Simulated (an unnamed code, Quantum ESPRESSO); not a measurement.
# puckered SnS, 1 layer: response to a perpendicular field, part 2 of 6

Wanted: polarisability and gap of puckered SnS, 1 layer against a perpendicular field.

Quantum ESPRESSO 7.5; plane-wave DFT, PBE, GBRV ultrasoft pseudopotentials; geometry and cross-check by the unnamed code with PAW datasets.

So far: Starting point; Geometry from the unnamed code.

### 3. SCF with pw.x: no field

The zero-field run is the reference. tefield and dipfield are on already, so that all runs share k-points and boundary.

Level of this step: plane-wave DFT, PBE, GBRV ultrasoft pseudopotentials (Quantum ESPRESSO 7.5).

f0.in

```
&control
  prefix = 'f0'
  outdir = './out'
  pseudo_dir = './pseudo'
  calculation = 'scf'
  tprnfor = .true.
  tefield = .true.
  dipfield = .true.
/
&system
  ibrav = 0
  nat = 4
  ntyp = 2
  ecutwfc = 40
  ecutrho = 200
  occupations = 'smearing'
  smearing = 'fd'
  degauss = 0.004
  edir = 3
  emaxpos = 0.97
  eopreg = 0.04
  eamp = 0.0
/
&electrons
  conv_thr = 1e-09
  mixing_beta = 0.4
  electron_maxstep = 120
  mixing_mode = 'plain'
/
ATOMIC_SPECIES
  Sn  118.7100  sn_pbe_v1.4.uspp.F.UPF
  S   32.0600  s_pbe_v1.4.uspp.F.UPF
CELL_PARAMETERS angstrom
  4.33065913494212 0.00000000000000 -0.00000000000000
  0.00000000000000 4.07062649005244 0.00000000000000
  -0.00000000000000 0.00000000000000 19.63760000000000
ATOMIC_POSITIONS crystal
  Sn  0.042020354703 0.000000000000 0.427218646861
  S   0.457979355459 0.500000000000 0.442067121263
  S   0.957979596853 0.000000000000 0.557932907100
  Sn  0.542020692985 0.500000000000 0.572781324776
K_POINTS automatic
  8 8 1 0 0 0
```

Command:

```sh
$ OMP_NUM_THREADS=1 mpirun -n 4 pw.x -nk 4 -in f0.in > f0.out
```

The log of the run:

```text
Program PWSCF v.7.5 starts
[citation notice left out]

     Parallel version (MPI & OpenMP), running on       4 processor cores
     Number of MPI processes:                 4
     Threads/MPI process:                     1

     MPI processes distributed on     1 nodes
[...]
Current dimensions of program PWSCF are:
     Max number of different atomic species (ntypx) = 10
     Max number of k-points (npk) =  40000
     Max angular momentum in pseudopotentials (lmaxx) =  4
     Presently no symmetry can be used with electric field

     K-points division:     npool     =       4
     Subspace diagonalization in iterative solution of the eigenvalue problem:
     a serial algorithm will be used

     G-vector sticks info
     --------------------
     sticks:   dense  smooth     PW     G-vecs:    dense   smooth      PW
     Sum        1011     807    233               111665    79995   12869

     Using Slab Decomposition

     bravais-lattice index     =            0
     lattice parameter (alat)  =       8.1838  a.u.
     unit-cell volume          =    2336.1475 (a.u.)^3
     number of atoms/cell      =            4
     number of atomic types    =            2
     number of electrons       =        40.00
     number of Kohn-Sham states=           24
     kinetic-energy cutoff     =      40.0000  Ry
     charge density cutoff     =     200.0000  Ry
     scf convergence threshold =      1.0E-09
     mixing beta               =       0.4000
     number of iterations used =            8  plain     mixing
     Exchange-correlation=  SLA  PW   PBX  PBC
                           (   1   4   3   4   0   0   0)

     celldm(1)=   8.183760  celldm(2)=   0.000000  celldm(3)=   0.000000
     celldm(4)=   0.000000  celldm(5)=   0.000000  celldm(6)=   0.000000

     crystal axes: (cart. coord. in units of alat)
               a(1) = (   1.000000   0.000000  -0.000000 )
               a(2) = (   0.000000   0.939955   0.000000 )
               a(3) = (  -0.000000   0.000000   4.534552 )

     reciprocal axes: (cart. coord. in units 2 pi/alat)
               b(1) = (  1.000000 -0.000000  0.000000 )
               b(2) = ( -0.000000  1.063880 -0.000000 )
               b(3) = (  0.000000 -0.000000  0.220529 )

     PseudoPot. # 1 for Sn read from file:
     ./pseudo/sn_pbe_v1.4.uspp.F.UPF
     Pseudo is Ultrasoft + core correction, Zval = 14.0
     Generated by new atomic code, or converted to UPF format
     Using radial grid of  891 points,  6 beta functions with:
                l(1) =   0
                l(2) =   0
                l(3) =   1
                l(4) =   1
                l(5) =   2
                l(6) =   2
     Q(r) pseudized with  8 coefficients,  rinner =    1.350   1.350   1.350
                                                       1.350   1.350

     PseudoPot. # 2 for S  read from file:
     ./pseudo/s_pbe_v1.4.uspp.F.UPF
     Pseudo is Ultrasoft + core correction, Zval =  6.0
     Generated by new atomic code, or converted to UPF format
     Using radial grid of  907 points,  6 beta functions with:
                l(1) =   0
                l(2) =   0
                l(3) =   1
                l(4) =   1
                l(5) =   2
                l(6) =   2
     Q(r) pseudized with  8 coefficients,  rinner =    1.300   1.300   1.300
                                                       1.300   1.300

     atomic species   valence    mass     pseudopotential
     Sn               14.00   118.71000     Sn( 1.00)
     S                 6.00    32.06000     S ( 1.00)

     No symmetry found

   Cartesian axes

     site n.     atom                  positions (alat units)
         1        Sn     tau(   1) = (   0.0420204   0.0000000   1.9372453  )
         2        S      tau(   2) = (   0.4579794   0.4699777   2.0045764  )
         3        S      tau(   3) = (   0.9579796   0.0000000   2.5299759  )
         4        Sn     tau(   4) = (   0.5420207   0.4699777   2.5973068  )

     number of k points=    34  Fermi-Dirac smearing, width (Ry)=  0.0040
                       cart. coord. in units 2pi/alat
        k(    1) = (   0.0000000   0.0000000   0.0000000), wk =   0.0312500
        k(    2) = (   0.0000000   0.1329850   0.0000000), wk =   0.0625000
        k(    3) = (   0.0000000   0.2659701   0.0000000), wk =   0.0625000
        k(    4) = (   0.0000000   0.3989551   0.0000000), wk =   0.0625000
        k(    5) = (   0.0000000  -0.5319401   0.0000000), wk =   0.0312500
        k(    6) = (   0.1250000   0.0000000   0.0000000), wk =   0.0625000
        k(    7) = (   0.1250000   0.1329850   0.0000000), wk =   0.0625000
        k(    8) = (   0.1250000   0.2659701   0.0000000), wk =   0.0625000
        k(    9) = (   0.1250000   0.3989551   0.0000000), wk =   0.0625000
        k(   10) = (   0.1250000  -0.5319401   0.0000000), wk =   0.0625000
[...]
k(   34) = (  -0.5000000  -0.5319401   0.0000000), wk =   0.0312500

     Dense  grid:   111665 G-vectors     FFT dimensions: (  40,  36, 180)

     Smooth grid:    79995 G-vectors     FFT dimensions: (  36,  32, 150)

     Initial potential from superposition of free atoms

     starting charge      37.9998, renormalised to      40.0000

     negative rho (up, down):  3.734E-04 0.000E+00

     Adding external electric field

     Computed dipole along edir(3) :
        Dipole               -0.0000 Ry au,         -0.0000 Debye
        Dipole field         -0.0000 Ry au,

        Potential amp.        0.0000 Ry
        Total length         35.6253 bohr

     Starting wfcs are   26 randomized atomic wfcs

     Self-consistent Calculation

     iteration #  1     ecut=    40.00 Ry     beta= 0.40
     Davidson diagonalization with overlap
     ethr =  1.00E-02,  avg # of iterations =  3.4

     negative rho (up, down):  5.955E-05 0.000E+00

     Adding external electric field

     Computed dipole along edir(3) :
        Dipole                0.0005 Ry au,          0.0013 Debye
        Dipole field          0.0000 Ry au,

        Potential amp.       -0.0002 Ry
        Total length         35.6253 bohr

     total energy              =    -366.61238164 Ry
     estimated scf accuracy    <       1.29615428 Ry

     iteration #  2     ecut=    40.00 Ry     beta= 0.40
[...]
negative rho (up, down):  9.380E-05 0.000E+00

[...]
Dipole               -0.0114 Ry au,         -0.0290 Debye
[...]
total energy              =    -366.79268960 Ry
     estimated scf accuracy    <       0.00161915 Ry

     iteration #  5     ecut=    40.00 Ry     beta= 0.40
[...]
negative rho (up, down):  6.408E-05 0.000E+00

[...]
Dipole                0.0067 Ry au,          0.0170 Debye
[...]
total energy              =    -366.79300990 Ry
     estimated scf accuracy    <       0.00074513 Ry

     iteration #  6     ecut=    40.00 Ry     beta= 0.40
[...]
negative rho (up, down):  5.845E-05 0.000E+00

[...]
Dipole               -0.0000 Ry au,         -0.0000 Debye
[...]
total energy              =    -366.79303334 Ry
     estimated scf accuracy    <       0.00012981 Ry

     iteration #  7     ecut=    40.00 Ry     beta= 0.40
[...]
negative rho (up, down):  6.570E-05 0.000E+00

[...]
Dipole               -0.0007 Ry au,         -0.0018 Debye
[...]
total energy              =    -366.79306853 Ry
     estimated scf accuracy    <       0.00001095 Ry

     iteration #  8     ecut=    40.00 Ry     beta= 0.40
[...]
negative rho (up, down):  6.942E-05 0.000E+00

[...]
Dipole               -0.0002 Ry au,         -0.0005 Debye
[...]
total energy              =    -366.79307389 Ry
     estimated scf accuracy    <       0.00000376 Ry

     iteration #  9     ecut=    40.00 Ry     beta= 0.40
[...]
negative rho (up, down):  7.144E-05 0.000E+00

[...]
Dipole                0.0001 Ry au,          0.0002 Debye
[...]
total energy              =    -366.79307439 Ry
     estimated scf accuracy    <       0.00000071 Ry

     iteration # 10     ecut=    40.00 Ry     beta= 0.40
[...]
negative rho (up, down):  7.267E-05 0.000E+00

[...]
Dipole                0.0000 Ry au,          0.0001 Debye
[...]
total energy              =    -366.79307459 Ry
     estimated scf accuracy    <       0.00000026 Ry

     iteration # 11     ecut=    40.00 Ry     beta= 0.40
[...]
negative rho (up, down):  7.350E-05 0.000E+00

[...]
Dipole               -0.0000 Ry au,         -0.0001 Debye
[...]
total energy              =    -366.79307463 Ry
     estimated scf accuracy    <       0.00000002 Ry

     iteration # 12     ecut=    40.00 Ry     beta= 0.40
[...]
negative rho (up, down):  7.399E-05 0.000E+00

[...]
Dipole                0.0000 Ry au,          0.0000 Debye
[...]
total energy              =    -366.79307465 Ry
     estimated scf accuracy    <          7.0E-09 Ry

     iteration # 13     ecut=    40.00 Ry     beta= 0.40
[...]
negative rho (up, down):  7.430E-05 0.000E+00

[...]
Dipole                0.0000 Ry au,          0.0000 Debye
[...]
total energy              =    -366.79307465 Ry
     estimated scf accuracy    <          1.3E-09 Ry

     iteration # 14     ecut=    40.00 Ry     beta= 0.40
[...]
negative rho (up, down):  7.476E-05 0.000E+00

[...]
Dipole               -0.0000 Ry au,         -0.0000 Debye
[...]
End of self-consistent calculation

          k = 0.0000 0.0000 0.0000 ( 10029 PWs)   bands (ev):

   -22.0875 -22.0781 -22.0719 -22.0654 -22.0543 -22.0264 -22.0166 -22.0104
   -22.0032 -21.9967 -14.2945 -12.9033  -7.4272  -5.4994  -4.7173  -4.1919
    -4.0748  -2.8147  -2.7802  -1.2738   0.6023   2.2522   2.6601   2.9395

          k = 0.0000 0.1330 0.0000 (  9977 PWs)   bands (ev):

   -22.0847 -22.0757 -22.0734 -22.0678 -22.0521 -22.0269 -22.0170 -22.0092
   -22.0047 -21.9965 -14.2087 -12.8881  -7.6007  -5.8632  -4.6408  -4.1568
    -3.9360  -2.8174  -2.4631  -1.3565   0.7267   2.3812   2.5320   2.6747

          k = 0.0000 0.2660 0.0000 (  9971 PWs)   bands (ev):

   -22.0799 -22.0779 -22.0707 -22.0696 -22.0475 -22.0284 -22.0176 -22.0086
   -22.0059 -21.9962 -13.9654 -12.8808  -7.9605  -6.6523  -4.3754  -3.9730
    -3.6016  -2.7408  -1.9094  -1.6017   1.0957   1.2379   2.1692   2.4980

          k = 0.0000 0.3990 0.0000 (  9984 PWs)   bands (ev):

   -22.0818 -22.0816 -22.0669 -22.0647 -22.0420 -22.0316 -22.0173 -22.0127
   -22.0016 -21.9964 -13.6124 -12.9777  -8.1741  -7.4489  -3.9734  -3.6781
    -3.2134  -2.7599  -1.8431  -1.4699   0.4247   1.5921   1.6490   1.6782

          k = 0.0000-0.5319 0.0000 ( 10036 PWs)   bands (ev):

   -22.0833 -22.0833 -22.0636 -22.0636 -22.0364 -22.0364 -22.0157 -22.0157
   -21.9980 -21.9980 -13.2422 -13.2422  -8.0059  -8.0059  -3.6124  -3.6124
    -2.9625  -2.9625  -1.6583  -1.6583   0.6698   0.6698   1.6888   1.6888

          k = 0.1250 0.0000 0.0000 ( 10013 PWs)   bands (ev):

   -22.0866 -22.0776 -22.0724 -22.0664 -22.0520 -22.0266 -22.0160 -22.0101
   -22.0036 -21.9974 -14.2243 -12.9148  -7.6125  -5.9291  -4.5749  -3.9830
    -3.9688  -2.7776  -2.4066  -1.3970   0.7393   2.2272   2.3433   3.0843

[...]
the Fermi energy is    -0.3607 ev

!    total energy              =    -366.79307465 Ry
     estimated scf accuracy    <          2.3E-11 Ry
     smearing contrib. (-TS)   =      -0.00000001 Ry
     internal energy E=F+TS    =    -366.79307464 Ry

     The total energy is F=E-TS. E is the sum of the following terms:
     one-electron contribution =   -1236.37566681 Ry
     hartree contribution      =     630.02805356 Ry
     xc contribution           =    -102.75992253 Ry
     ewald contribution        =     342.31446114 Ry
     electric field correction =       0.00000000 Ry

     convergence has been achieved in  14 iterations

     negative rho (up, down):  7.476E-05 0.000E+00

     Forces acting on atoms (cartesian axes, Ry/au):

     atom    1 type  1   force =    -0.00020807    0.00000030   -0.00001418
     atom    2 type  2   force =     0.00020811   -0.00000021   -0.00009655
     atom    3 type  2   force =     0.00020812   -0.00000019    0.00010006
     atom    4 type  1   force =    -0.00020816    0.00000010    0.00001067

     Total force =     0.000439     Total SCF correction =     0.000013

[...]
=------------------------------------------------------------------------------=
   JOB DONE.
=------------------------------------------------------------------------------=
```

Read from the output:

| Item | Value |
| --- | --- |
| free energy | -4990.4740 eV |
| Fermi energy | -0.3607 eV |
| dipole along the normal | 0 e·Å |
| valence top, on the run's zero | -1.141 eV |
| conduction bottom, on the run's zero | 0.4247 eV |
| gap by band count | 1.566 eV |

The run needed 14 iterations to bring the estimated error under 1e-09 Ry; the largest force on any atom, held or free, is 0.01 eV/Å.

### 4. Electrostatic potential

The vacuum level is read from the electrostatic potential (plot_num = 11), averaged over planes.

f0.pot.in

```
&inputpp
  prefix = 'f0'
  outdir = './out'
  filplot = 'f0.pot.dat'
  plot_num = 11
/
```

Command:

```sh
$ OMP_NUM_THREADS=1 mpirun -n 4 pp.x -in f0.pot.in > f0.pot.out
```

Numbers from this step:

| Property | Result |
| --- | --- |
| slope of the potential above | 5.19e-5 eV/Å |
| upper vacuum line continued to the top atoms, over the valence top | 4.669 eV |
| slope of the potential below | -3.90e-5 eV/Å |
| lower vacuum line continued to the bottom atoms, over the valence top | 4.669 eV |
| vacuum level at the upper face over the valence top of the mesh | 4.669 eV |
| vacuum level at the lower face over the valence top of the mesh | 4.669 eV |

The vacuum is flat to 0.1 meV/Å, so its level is well defined. Inside the slab the curve depends on the local part of the pseudopotentials; only the vacuum level has a meaning of its own.

[end of part 2 of 6]

[Logs are printed without paths, hosts, clocks, repeated set-up lines and the standing remarks that a program may print on its own settings, such as how far it seeks lower states.]

[Hosts, paths, dates, database ids (printed as entryN), source tags and the programs' standing remarks are cut or masked in the printed files.]

[Maps of the electrostatic potential energy from the unnamed code leave out the sawtooth potential of an applied field or a dipole correction, so their vacuum need not be flat; planar profiles and work functions include it.]
